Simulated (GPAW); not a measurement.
# Calculated records

```xyz
3
Lattice="3.653 0.000 0.000 -1.827 3.164 0.000 0.000 0.000 20.896" Properties=species:S:1:pos:R:3 subject="1T-HfS2 monolayer in an electric field" method="GPAW, PAW setups; slab in vacuum (and 2 further levels or steps)" program="GPAW 26.7.0" settings_of_one_run="mode pw, cutoff 400 eV, PBE, k mesh (9, 9), fermi-dirac smearing, smearing width 0.05 eV, nbands 160, dipole on, probe 6.8 Å, vac 9 Å" cost="9 runs, 14 min in all on 1 thread of Arm Neoverse V2, shared host (the runs of this entry)" notes="The layer’s cell and atoms come from the relaxation; spin-orbit coupling and temperature are left out." work_function_both_faces_fermi_level_placed_in_the_gap_by_the_smearing="5.79 eV" ionisation_energy_from_the_upper_face_highest_filled_level_on_the_mesh="6.43 eV" electron_affinity_from_the_upper_face_lowest_empty_kohn_sham_level_on_the_mesh="5.09 eV" dipole_along_the_normal="-2.2e-4 e Å" induced_dipole_per_field="0.299 e Å per V/Å" out_of_plane_polarisability_per_area_alpha_eps_0_a="4.68 Å"
S     1.827    1.055    9.000
Hf    0.000    0.000   10.448
S     0.000    2.109   11.896
```

[Logs are printed without paths, hosts, clocks, repeated set-up lines and the standing remarks that a program may print on its own settings, such as how far it seeks lower states.]

[Hosts, paths, dates, database ids (printed as entryN), source tags and the programs' standing remarks are cut or masked in the printed files.]
